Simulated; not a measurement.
**Decaying states in the gap of LaYTeS2**

Wanted: the relaxed cell of LaYTeS2, its band edges and its decay constants. It is built by putting La for part of the Y in the Y2TeS2 structure of space group Immm, with the volume rescaled by atomic radii. The parent structure comes from the Materials Project.

Calculated with an electronic-structure code; LDA DFT, plane waves, PAW files, in the first sound run; inputs show where later runs differ.

The structure was built from a prototype and need not be the compound's stable phase.

### 1. Starting point

It takes space group Imm2 (No. 44, orthorhombic). The conventional cell has a = 4.260 Å, b = 5.435 Å, c = 13.691 Å, α = 90.00°, β = 90.00°, γ = 90.00°. Nearest to La lie 4 S at 2.76 to 2.78 Å and 2 Te at 3.12 Å. Nearest to Y lie 4 S at 2.76 to 2.78 Å and 2 Te at 3.12 Å. Te has 2 Y at 3.12 Å and 2 La at 3.12 Å nearest. Nearest to S lie 2 Y at 2.76 Å and 2 La at 2.78 Å. Nearest to S lie 2 La at 2.76 Å and 2 Y at 2.78 Å. It derives from Y2TeS2. La for part of the Y in the Y2TeS2 structure of space group Immm. Farther neighbours and most contacts between anions are not listed.

### 2. Cell and atoms at rest

The substituted atoms don't fit the parent's cell, so cell and atoms relax together. A small smearing keeps the run stable in case the gap closes on the way.

input.yaml

```yaml
crystal:
  lattice:
    - [-2.1299022421, 2.7176649685, 6.8452907958]
    - [2.1299022421, -2.7176649685, 6.8452907958]
    - [2.1299022421, 2.7176649685, -6.8452907958]
  atoms:
    - { symbol: La, position: [0.83347957, 0.33347957, 0.5] }
    - { symbol: "Y", position: [0.16652043, 0.66652043, 0.5] }
    - { symbol: Te, position: [0.0, 0.0, 0.0] }
    - { symbol: S, position: [0.70348905, 0.70348905, 0.0] }
    - { symbol: S, position: [0.29651095, 0.29651095, 0.0] }
kpoints:
  mp_grid: { grid: [6, 6, 6] }
scf:
  occupations: { method: gaussian, width: 0.03 }
hamiltonian:
  xc: lda
output:
  forces: true
  stress: true
relax:
  f_tol: 0.02
  max_steps: 60
  cell: {}
```

Started as:

```console
> dft run input.yaml --threads 2 --pin off --max-ram 4096MiB --backend cpu --events-out ev --progress --plain --runs-dir out
```

Numbers of over 12 decimals in the logs are rounded to 6 here.

The program printed:

```text
basis.fft_grid_basis auto: the FFT boxes are laid along the combinations [[1, 0, 1], [0, 1, 1], [0, 0, 1]] of the cell's own vectors, 5.435, 4.260 and 7.667 Å long. The dense box has 40×30×54 points. Along the cell's own vectors, as sized, it would have 54×54×54, 2.43 times as many. Of the 4 symmetry operations that the crystal satisfies within crystal.symmetry.tolerance (time reversal apart; of a slab, those that ke [...]
Engine: dft, aarch64-unknown-linux-gnu
Pseudopotentials: kind: paw
Pseudopotential: La, paw, valence charge 11, recommended cutoff 420 eV (normal), La.paw
Pseudopotential: Y, paw, valence charge 11, recommended cutoff 420 eV (normal), Y.paw
Pseudopotential: Te, paw, valence charge 16, recommended cutoff 420 eV (normal), Te.paw
Pseudopotential: S, paw, valence charge 6, recommended cutoff 420 eV (normal), S.paw
Functional definition: SPW92
  exchange = slater_x
  correlation = pw_c
Crystal: 5 atoms, lattice volume = 158.492 Å³
Basis set: ecut = 420 eV, 3085 PW (Γ), FFT grids on a1+a3, a2+a3, a3
Bands: 30, of which v1, the nominal top of the filled ones, is band 25 counted from 1 (24 counted from 0)
Symmetry: 4 space group operations
Space group: Imm2 (ITA 44), of the structure as read, at distance tolerance 5.4e-5 Å
k-points: 46 of 216 (time reversal used)
Non-local potential: La, projectors of the file, l = 0: 3, l = 1: 2, l = 2: 2, l = 3: 3
Non-local potential: Y, projectors of the file, l = 0: 3, l = 1: 2, l = 2: 2, l = 3: 1
Non-local potential: Te, projectors of the file, l = 0: 2, l = 1: 2, l = 2: 2, l = 3: 2
Non-local potential: S, projectors of the file, l = 0: 2, l = 1: 2, l = 2: 2
PAW form: soft (Blöchl's): semilocal exchange-correlation on the pseudo side does not see the compensation charge
PAW frozen core: La, regenerated for the run's functional, and the local potential with it (the file was generated under x = pbe(κ = 0.804, μ = 0.219515), c = pbe(β = 0.066725))
PAW frozen core: Y, regenerated for the run's functional, and the local potential with it (the file was generated under x = pbe(κ = 0.804, μ = 0.219515), c = pbe(β = 0.066725))
PAW frozen core: Te, regenerated for the run's functional, and the local potential with it (the file was generated under x = pbe(κ = 0.804, μ = 0.219515), c = pbe(β = 0.066725))
PAW frozen core: S, regenerated for the run's functional, and the local potential with it (the file was generated under x = pbe(κ = 0.804, μ = 0.219515), c = pbe(β = 0.066725))
PAW one-centre angular grid: La, 590 points (default); XC on 64 Gauss nodes
PAW one-centre angular grid: Y, 590 points (default); XC on 64 Gauss nodes
PAW one-centre angular grid: Te, 590 points (default); XC on 64 Gauss nodes
PAW one-centre angular grid: S, 110 points (default); XC on 64 Gauss nodes
Initial density: superposition of atomic densities (neutral atoms: chi_scale 0, normalization atom), corrected by the library's trained network
Initial wavefunctions: pseudopotential atomic-orbital guess
Functional: x = slater, c = lda
SCF iter   1: F=—  HF=-18397.372833 eV  |F-HF|=—  |Δ(HF+E_count)|=         —  Δρ=5.17e-3  dr2=4.42e-2  ethr=1.77e-3  ⟨swp⟩=6.2  Hψ=5918  notcnv=0
preconditioner: auto → Resta (q_TF=auto, 2.251 Å⁻¹)  ε∞=4.2  [insulator: Δε(μ)=1.755 eV  Ē_g=9.049 eV  σ=0.030 eV  W_gap=1.00  n_scr=32 (ndim 8)  ℏωp=16.2 eV  f_vac=0.092  D(μ)=0.00/eV (n_scr^D=0)  ε∞_Penn≈4.2]
SCF iter   2: F=—  HF=-18397.363453 eV  |F-HF|=—  |Δ(HF+E_count)|=   9.38e-3  Δρ=2.53e-3  dr2=6.75e-3  ethr=8.83e-5  ⟨swp⟩=3.7  Hψ=2804  notcnv=0  defer=46
SCF iter   3: F=—  HF=-18397.362500 eV  |F-HF|=—  |Δ(HF+E_count)|=   9.52e-4  Δρ=7.42e-4  dr2=7.99e-4  ethr=1.35e-5  ⟨swp⟩=2.6  Hψ=2288  notcnv=0  defer=46
SCF iter   4: F=—  HF=-18397.362522 eV  |F-HF|=—  |Δ(HF+E_count)|=   2.20e-5  Δρ=1.27e-4  dr2=5.64e-5  ethr=1.60e-6  ⟨swp⟩=2.0  Hψ=1929  notcnv=0  defer=46
SCF iter   5: F=—  HF=-18397.362534 eV  |F-HF|=—  |Δ(HF+E_count)|=   1.15e-5  Δρ=4.86e-5  dr2=9.90e-6  ethr=1.13e-7  ⟨swp⟩=2.0  Hψ=1809  notcnv=0  defer=46
SCF iter   6: F=—  HF=-18397.362537 eV  |F-HF|=—  |Δ(HF+E_count)|=   3.06e-6  Δρ=1.35e-5  dr2=8.15e-7  ethr=1.98e-8  ⟨swp⟩=2.0  Hψ=1943  notcnv=0  defer=46
SCF iter   7: F=-18397.362537 eV  HF=-18397.362537 eV  |F-HF|=4.06e-8  |Δ(HF+E_count)|=   2.64e-7  Δρ=5.50e-6  dr2=9.85e-8  ethr=2.00e-10  ⟨swp⟩=5.7  Hψ=5810  notcnv=0
SCF 1 converged in 7 iterations: F = -18397.362537 eV  dr2 = 9.85e-8
  greatest PAW one-centre occupation: 0.999 electrons in one spin orbital (limit 2), on the Te atom at site 2 (counted from 0), in its partial waves of l = 2
relax step   1: F+E_penalty+E_count = -18397.36253724 eV  Δ(F+E_penalty+E_count) = +0.000e0 eV  max|allowed force component| = 8.703e-1 eV/Å  Δτ_max = 0.0000 Å  P = -1.078 GPa  Ω = 158.492 Å³  (7 SCF iters, dr2 threshold 1.00e-7 eV, accepted)
Crystal: 5 atoms, lattice volume = 155.210 Å³
Basis set: ecut = 420 eV, 3041 PW (Γ), FFT grids on a1+a3, a2+a3, a3
Initial density: handed on by an earlier stage of this run
Initial wavefunctions: those handed on with the density
iter 1 solved again at ethr=3.71e-4 eV; its pass at ethr=3.10e-3 eV (dr2=1.86e-1 eV) is discarded
SCF iter   1: F=—  HF=-18397.492947 eV  |F-HF|=—  |Δ(HF+E_count)|=         —  Δρ=7.32e-3  dr2=1.88e-1  ethr=3.71e-4  ⟨swp⟩=1.9  Hψ=9543  notcnv=0
preconditioner: auto → Resta (q_TF=auto, 2.259 Å⁻¹)  ε∞=4.2  [insulator: Δε(μ)=1.841 eV  Ē_g=9.142 eV  σ=0.030 eV  W_gap=1.00  n_scr=32 (ndim 8)  ℏωp=16.3 eV  f_vac=0.083  D(μ)=0.00/eV (n_scr^D=0)  ε∞_Penn≈4.2]
SCF iter   2: F=—  HF=-18397.444644 eV  |F-HF|=—  |Δ(HF+E_count)|=   4.83e-2  Δρ=2.88e-3  dr2=1.91e-2  ethr=3.71e-4  ⟨swp⟩=5.1  Hψ=2703  notcnv=0  defer=9
SCF iter   3: F=—  HF=-18397.439219 eV  |F-HF|=—  |Δ(HF+E_count)|=   5.42e-3  Δρ=7.89e-4  dr2=1.05e-3  ethr=3.83e-5  ⟨swp⟩=3.3  Hψ=2989  notcnv=0  defer=27
SCF iter   4: F=—  HF=-18397.439032 eV  |F-HF|=—  |Δ(HF+E_count)|=   1.87e-4  Δρ=1.71e-4  dr2=9.22e-5  ethr=2.11e-6  ⟨swp⟩=3.1  Hψ=2671  notcnv=0  defer=32
SCF iter   5: F=—  HF=-18397.439026 eV  |F-HF|=—  |Δ(HF+E_count)|=   6.14e-6  Δρ=6.50e-5  dr2=1.53e-5  ethr=1.84e-7  ⟨swp⟩=2.4  Hψ=2074  notcnv=0  defer=31
SCF iter   6: F=—  HF=-18397.439027 eV  |F-HF|=—  |Δ(HF+E_count)|=   1.60e-6  Δρ=2.13e-5  dr2=1.73e-6  ethr=3.07e-8  ⟨swp⟩=2.0  Hψ=2014  notcnv=0  defer=31
SCF iter   7: F=-18397.439027 eV  HF=-18397.439027 eV  |F-HF|=4.09e-8  |Δ(HF+E_count)|=   1.73e-7  Δρ=8.45e-6  dr2=1.71e-7  ethr=1.00e-9  ⟨swp⟩=5.0  Hψ=5369  notcnv=0
SCF 2 converged in 7 iterations: F = -18397.439027 eV  dr2 = 1.71e-7
relax step   2: F+E_penalty+E_count = -18397.43902731 eV  Δ(F+E_penalty+E_count) = -7.649e-2 eV  max|allowed force component| = 6.656e-1 eV/Å  Δτ_max = 0.1949 Å  P = +0.074 GPa  Ω = 155.210 Å³  energy of the carried Pulay correction = +2.229e-4 eV  (7 SCF iters, dr2 threshold 5.00e-7 eV, accepted)
Crystal: 5 atoms, lattice volume = 155.702 Å³
iter 1 solved again at ethr=7.67e-5 eV; its pass at ethr=3.10e-3 eV (dr2=3.83e-2 eV) is discarded
SCF iter   1: F=—  HF=-18397.508754 eV  |F-HF|=—  |Δ(HF+E_count)|=         —  Δρ=3.23e-3  dr2=3.77e-2  ethr=7.67e-5  ⟨swp⟩=2.1  Hψ=9048  notcnv=0
preconditioner: auto → Resta (q_TF=auto, 2.258 Å⁻¹)  ε∞=4.2  [insulator: Δε(μ)=1.877 eV  Ē_g=9.069 eV  σ=0.030 eV  W_gap=1.00  n_scr=32 (ndim 8)  ℏωp=16.3 eV  f_vac=0.086  D(μ)=0.00/eV (n_scr^D=0)  ε∞_Penn≈4.2]
SCF iter   2: F=—  HF=-18397.499311 eV  |F-HF|=—  |Δ(HF+E_count)|=   9.44e-3  Δρ=1.23e-3  dr2=3.21e-3  ethr=7.54e-5  ⟨swp⟩=4.5  Hψ=2398  notcnv=0
SCF iter   3: F=—  HF=-18397.498359 eV  |F-HF|=—  |Δ(HF+E_count)|=   9.52e-4  Δρ=3.53e-4  dr2=1.83e-4  ethr=6.43e-6  ⟨swp⟩=2.4  Hψ=2768  notcnv=0  defer=4
SCF iter   4: F=—  HF=-18397.498326 eV  |F-HF|=—  |Δ(HF+E_count)|=   3.31e-5  Δρ=8.59e-5  dr2=1.19e-5  ethr=3.67e-7  ⟨swp⟩=2.0  Hψ=2454  notcnv=0  defer=4
SCF iter   5: F=—  HF=-18397.498327 eV  |F-HF|=—  |Δ(HF+E_count)|=   4.42e-7  Δρ=2.36e-5  dr2=1.18e-6  ethr=2.39e-8  ⟨swp⟩=2.0  Hψ=1789  notcnv=0  defer=4
SCF iter   6: F=-18397.498327 eV  HF=-18397.498327 eV  |F-HF|=5.16e-9  |Δ(HF+E_count)|=   1.61e-7  Δρ=5.87e-6  dr2=1.12e-7  ethr=1.00e-9  ⟨swp⟩=5.0  Hψ=5589  notcnv=0
SCF 3 converged in 6 iterations: F = -18397.498327 eV  dr2 = 1.12e-7
relax step   3: F+E_penalty+E_count = -18397.49832670 eV  Δ(F+E_penalty+E_count) = -5.930e-2 eV  max|allowed force component| = 4.679e-2 eV/Å  Δτ_max = 0.0811 Å  P = -0.088 GPa  Ω = 155.702 Å³  energy of the carried Pulay correction = +1.892e-4 eV  (6 SCF iters, dr2 threshold 5.00e-7 eV, accepted)
[...]
relax step   4: F+E_penalty+E_count = -18397.49995619 eV  Δ(F+E_penalty+E_count) = -1.629e-3 eV  max|allowed force component| = 1.542e-2 eV/Å  Δτ_max = 0.0145 Å  P = +0.012 GPa  Ω = 155.673 Å³  energy of the carried Pulay correction = +1.912e-4 eV  (5 SCF iters, dr2 threshold 2.32e-7 eV, accepted)
[...]
relax step   5: F+E_penalty+E_count = -18397.50016913 eV  Δ(F+E_penalty+E_count) = -2.129e-4 eV  max|allowed force component| = 1.579e-2 eV/Å  Δτ_max = 0.0101 Å  P = -0.072 GPa  Ω = 156.035 Å³  energy of the carried Pulay correction = +1.665e-4 eV  (6 SCF iters, dr2 threshold 2.99e-8 eV, accepted)
[...]
relax step   6: F+E_penalty+E_count = -18397.50026747 eV  Δ(F+E_penalty+E_count) = -9.834e-5 eV  max|allowed force component| = 7.385e-3 eV/Å  Δτ_max = 0.0015 Å  P = -0.005 GPa  Ω = 155.863 Å³  energy of the carried Pulay correction = +1.781e-4 eV  (4 SCF iters, dr2 threshold 6.08e-8 eV, accepted)
Initial wavefunctions: pseudopotential atomic-orbital guess (no wavefunctions were taken with the density)
iter 1 solved again at ethr=2.54e-7 eV; its pass at ethr=3.10e-3 eV (dr2=1.27e-4 eV) is discarded
SCF iter   1: F=—  HF=-18397.500102 eV  |F-HF|=—  |Δ(HF+E_count)|=         —  Δρ=1.67e-5  dr2=8.06e-8  ethr=2.54e-7  ⟨swp⟩=4.2  Hψ=10389  notcnv=0
eigensolver tolerance schedule: the retry pair's looser diagonalisation over-reported the residual by 1573.92 of it (diagonalisation noise at 0.15 of the residual, at the tolerance the schedule requests for it); recorded, not acted on — ethr = c·dr2/N_el stays at c = 1.0e-1
preconditioner: auto → Resta (q_TF=auto, 2.257 Å⁻¹)  ε∞=4.2  [insulator: Δε(μ)=1.887 eV  Ē_g=9.126 eV  σ=0.030 eV  W_gap=1.00  n_scr=32 (ndim 8)  ℏωp=16.3 eV  f_vac=0.088  D(μ)=0.00/eV (n_scr^D=0)  ε∞_Penn≈4.2]
SCF iter   2: F=—  HF=-18397.500099 eV  |F-HF|=—  |Δ(HF+E_count)|=   2.72e-6  Δρ=8.43e-6  dr2=2.28e-8  ethr=1.61e-10  ⟨swp⟩=3.2  Hψ=3197  notcnv=0
SCF iter   3: F=—  HF=-18397.500100 eV  |F-HF|=—  |Δ(HF+E_count)|=   5.06e-8  Δρ=1.93e-6  dr2=3.81e-9  ethr=4.57e-11  ⟨swp⟩=2.7  Hψ=2445  notcnv=0
SCF iter   4: F=—  HF=-18397.500100 eV  |F-HF|=—  |Δ(HF+E_count)|=   2.02e-9  Δρ=3.83e-7  dr2=5.73e-10  ethr=7.62e-12  ⟨swp⟩=2.0  Hψ=1754  notcnv=0
SCF iter   5: F=—  HF=-18397.500100 eV  |F-HF|=—  |Δ(HF+E_count)|=  1.35e-10  Δρ=1.61e-7  dr2=6.10e-11  ethr=1.15e-12  ⟨swp⟩=2.0  Hψ=1750  notcnv=0
SCF iter   6: F=-18397.500100 eV  HF=-18397.500100 eV  |F-HF|=0.00e0  |Δ(HF+E_count)|=  1.46e-11  Δρ=4.21e-8  dr2=5.47e-12  ethr=1.00e-12  ⟨swp⟩=5.0  Hψ=5302  notcnv=0
SCF 7 converged in 6 iterations: F = -18397.500100 eV  dr2 = 5.47e-12
relax step   7: F+E_penalty+E_count = -18397.50009953 eV  Δ(F+E_penalty+E_count) = +1.679e-4 eV  max|allowed force component| = 7.393e-3 eV/Å  Δτ_max = 0.0000 Å  P = -0.005 GPa  Ω = 155.863 Å³  stress off target by 1.18e-2 GPa  SCF on the basis re-selected at this cell (its energy is not comparable with the rows above)  (6 SCF iters)
basis re-selected at this cell: Δ(F+E_penalty+E_count) = +1.679e-4 eV, ΔP = -0.000 GPa vs the last step (what re-selecting the basis moved, of the pressure what is left beyond the Pulay correction that the steps carried, after the strain that the cell walked since its last selection, with what the two solves' SCF thresholds leave and, on support functions, any second-order correction that the steps lacked; it is no measure of the basis error at this ecutwfc). The dense FFT grid was sized anew with the basis: this SCF ran on 36×30×54 points, the steps before it on 40×30×54, so part of this shift can come from that change (see relax.cell in the input reference). [rest of the remark cut]
SCF converged after 6 iterations
Free energy (F): -18397.500100 eV
Harris-Foulkes:  -18397.500100 eV  (|F-HF|=0.00e0)
Internal energy: -18397.500100 eV  (E = F + TS)
E sigma→0 (E₀):  -18397.500100 eV
Fermi energy:    6.990149 eV
--- Per-component energies (eV) ---
  E_band       = -507.582158
  E_kinetic    = 897.315778
  E_local      = -3190.064297  (includes V_loc(G=0)·N_el)
  E_nonlocal   = -91.160251
  E_hartree    = 1512.795815
  E_xc         = -628.980836
  E_vxc        = -629.599452  (∫ρ·V_xc dr)
  E_paw        = -13617.763529  (= ΣΔE_a)
  E_vpaw       = -519.665306  (= ΣTr[D̂ρ^β])
  E_aug_tail   = -0.000197  (compensation charges beyond the density's cutoff)
  E_ewald      = -3281.279941
  E_core_change = 1.637358  (= ΣΔE_core)
  E_smearing   = -0.000000  (= −TS)
  E_closure    = 0.000000  (closes the sum)
  Σ components = -18397.500100   (vs F -18397.500100, Δ=0.00e0)
--- Forces (eV/Å), atoms counted from 1 ---
  atom   1  La     0.00000000     0.00000000     0.00739508
  atom   2  Y      0.00000000     0.00000000    -0.00580236
  atom   3  Te     0.00000000     0.00000000    -0.00123364
  atom   4  S      0.00000000     0.00000000    -0.00183260
  atom   5  S      0.00000000     0.00000000     0.00148443
  max |Σ_I F_I| component: 1.09e-5 eV/Å
--- Stress (GPa, compression-positive) ---
        0.007538       0.000000       0.000000
        0.000000      -0.011807       0.000000
        0.000000       0.000000      -0.010884
  P = ⅓ Tr σ = -0.0051 GPa (-0.051 kbar)
--- Relaxed structure (6 steps of the walk, 6 accepted, 1 SCFs on fresh bases) ---
  F+E_penalty+E_count = -18397.50009953 eV   max|allowed force component| = 7.393e-3 eV/Å   (the final SCF, on the basis selected at the relaxed cell)
  cell:  # Å, volume = 155.8634 Å³
    - [-2.131211, 2.663473, 6.864509]
    - [2.131211, -2.663473, 6.864509]
    - [2.131211, 2.663473, -6.864509]
  atoms:
    - { symbol: La, position: [0.838627, 0.338627, 0.500000] }
    - { symbol: Y, position: [0.165705, 0.665705, 0.500000] }
    - { symbol: Te, position: [0.00806821, 0.00806821, 1.1083940039713283e-18] }
    - { symbol: S, position: [0.703222, 0.703222, -1.7562835578587404e-18] }
    - { symbol: S, position: [0.284377, 0.284377, -2.3916995265898514e-18] }
```

The job ended after 65 s (2 threads of Arm Neoverse V2, shared host; peak memory 0.5 GiB).

The steps of the relaxation:

| step | energy less that of the first step (eV) | largest force component (eV/Å) | pressure (GPa) | volume (Å³) |
| --- | --- | --- | --- | --- |
| 1 | 0.0000 | 0.8703 | -1.08 | 158.49 |
| 2 | -0.0765 | 0.6656 | 0.07 | 155.21 |
| 3 | -0.1358 | 0.0468 | -0.09 | 155.70 |
| 4 | -0.1374 | 0.0154 | 0.01 | 155.67 |
| 5 | -0.1376 | 0.0158 | -0.07 | 156.03 |
| 6 | -0.1377 | 0.0074 | 0.00 | 155.86 |
| 7* | -0.1376 | 0.0074 | -0.01 | 155.86 |

Relaxation steps marked * repeat the geometry before them on a plane-wave basis chosen anew for their cell, so energy and pressure can jump there.

The run keeps the 4 symmetry operations that it works with, so distortions that break them were not tested.

| conventional cell, symmetrised | before | after | change |
| --- | --- | --- | --- |
| a (Å) | 4.260 | 4.262 | +0.1 % |
| b (Å) | 5.435 | 5.327 | -2.0 % |
| c (Å) | 13.691 | 13.729 | +0.3 % |
| volume (Å³/atom) | 31.70 | 31.17 | -1.7 % |

The atoms that moved most (Å, as changes of fractional coordinates times the final cell):

| atom | dx | dy | dz | length |
| --- | --- | --- | --- | --- |
| S5 | 0.000 | 0.000 | -0.167 | 0.167 |
| Te3 | 0.000 | 0.000 | 0.111 | 0.111 |
| La1 | 0.000 | 0.000 | 0.071 | 0.071 |
| Y2 | 0.000 | 0.000 | -0.011 | 0.011 |

Final coordinates:

```cif
data_structure
_symmetry_space_group_name_H-M 'P 1'
_symmetry_Int_Tables_number 1
_cell_length_a 7.6654
_cell_length_b 7.6654
_cell_length_c 7.6654
_cell_angle_alpha 147.714
_cell_angle_beta 139.335
_cell_angle_gamma 52.848
_cell_volume 155.86
loop_
_atom_site_label
_atom_site_type_symbol
_atom_site_fract_x
_atom_site_fract_y
_atom_site_fract_z
_atom_site_occupancy
La1 La 0.83863 0.33863 0.50000 1
Y2 Y 0.16571 0.66571 0.50000 1
Te3 Te 0.00807 0.00807 0.00000 1
S4 S 0.70322 0.70322 0.00000 1
S5 S 0.28438 0.28438 0.00000 1
```

Numbers from this step:

- free energy: -18397.5001 eV
- Fermi energy: 6.990 eV
- pressure: -0.005051 GPa

The largest force component on a free atom ends at 0.0074 eV/Å.

### 3. The bulk crystal and its band edges

The energy window and the wavevectors of the next steps follow from the band edges, so these are searched first, off the mesh as well.

input.yaml

```yaml
crystal:
  lattice:
    - [-2.1312111482, 2.663473094, 6.8645086063]
    - [2.1312111482, -2.663473094, 6.8645086063]
    - [2.1312111482, 2.663473094, -6.8645086063]
  atoms:
    - { symbol: La, position: [0.8386274808, 0.3386274808, 0.5] }
    - { symbol: "Y", position: [0.165705473, 0.665705473, 0.5] }
    - { symbol: Te, position: [0.0080682124, 0.0080682124, 0.0] }
    - { symbol: S, position: [0.7032217637, 0.7032217637, 0.0] }
    - { symbol: S, position: [0.2843770701, 0.2843770701, 0.0] }
kpoints:
  mp_grid: { grid: [8, 8, 8] }
  band_path: { path: [VBM, CBM], npoints: 30 }
scf:
  occupations: { method: fixed }
hamiltonian:
  xc: lda
output:
  eigenvalues: true
  write_potential: true
  write_density: true
  volumetric_format: npy
```

The program printed:

```text
[...]
Crystal: 5 atoms, lattice volume = 155.863 Å³
Basis set: ecut = 420 eV, 3037 PW (Γ), FFT grids on a1−a2, a2, a2+a3
Bands: 30, of which v1, the nominal top of the filled ones, is band 25 counted from 1 (24 counted from 0)
Symmetry: 4 space group operations
[...]
k-points: 95 of 512 (time reversal used)
[...]
SCF iter   1: F=—  HF=-18397.510797 eV  |F-HF|=—  |Δ(HF+E_count)|=         —  Δρ=5.18e-3  dr2=4.08e-2  ethr=1.77e-3  ⟨swp⟩=4.9  Hψ=9624  notcnv=0  defer=251
[...]
SCF iter   7: F=-18397.501541 eV  HF=-18397.501541 eV  |F-HF|=1.67e-8  |Δ(HF+E_count)|=   2.80e-7  Δρ=4.65e-6  dr2=6.95e-8  ethr=2.00e-10  ⟨swp⟩=12.9  Hψ=12519  notcnv=0
SCF 1 converged in 7 iterations: F = -18397.501541 eV  dr2 = 6.95e-8
[...]
NSCF: frozen V_eff on 46 k-points
[...]
SCF converged after 7 iterations
Free energy (F): -18397.501541 eV
[...]
Internal energy: -18397.501541 eV  (E = F + TS)
E sigma→0 (E₀):  -18397.501541 eV
Fermi energy:    6.045850 eV
[...]
--- Band table (eV; the first three rows and the last of 95) ---
  k-point 0: bands = [... 21 lower, 5.5483, 5.6847, 5.7430, 6.0458, 8.3672, 8.4174, 9.0400, 9.2648, ... 1 higher]
  k-point 1: bands = [... 21 lower, 5.1294, 5.4762, 5.6824, 5.7759, 8.5539, 8.6539, 9.0627, 9.2308, ... 1 higher]
  k-point 2: bands = [... 21 lower, 4.6148, 4.8178, 5.5430, 5.7899, 8.7446, 8.9394, 8.9659, 9.2128, ... 1 higher]
  k-point 94: bands = [... 21 lower, 5.1932, 5.3805, 5.7170, 5.8972, 7.9339, 8.4400, 9.1167, 9.2722, ... 1 higher]
```

Elapsed: 47 s, on 2 threads; peak memory 0.62 GiB.

In the SCF lines HF is the Harris–Foulkes energy and dr2 the Hartree energy of the density residual, in eV; the loop may stop once dr2 is under the threshold and the program's other checks hold. Hψ counts applications of the Hamiltonian.

This step gave:

```yaml
free_energy: -18397.5015 eV
fermi_energy: 6.046 eV
gap_on_the_k_mesh: 1.888 eV
gap_on_path: 1.888 eV, by band count; negative where bands overlap
direct_gap_on_path: 2.037 eV
edge_places_on_path: 0, 1.943 1/A along the path
```

Electronic bands along the path, in eV, zero at the Fermi level (highest filled level under fixed occupations); v1 is the highest filled band, c1 the lowest empty one:

| point | v4 | v3 | v2 | v1 | c1 | c2 | c3 | c4 |
| --- | --- | --- | --- | --- | --- | --- | --- | --- |
| VBM | -0.50 | -0.36 | -0.30 | 0.00 | 2.32 | 2.37 | 2.99 | 3.22 |
| halfway | -1.63 | -1.46 | -1.07 | -0.20 | 2.69 | 3.05 | 3.08 | 3.15 |
| CBM | -0.85 | -0.67 | -0.33 | -0.15 | 1.89 | 2.39 | 3.07 | 3.23 |

The searched edges give 1.89 eV, as on the mesh.

(Continued in part 2 of 2.)

[Logs are printed without paths, hosts, clocks, repeated set-up lines and the standing remarks that a program may print on its own settings, such as how far it seeks lower states.]

[Hosts, paths, dates, database ids (printed as entryN), source tags and the programs' standing remarks are cut or masked in the printed files.]
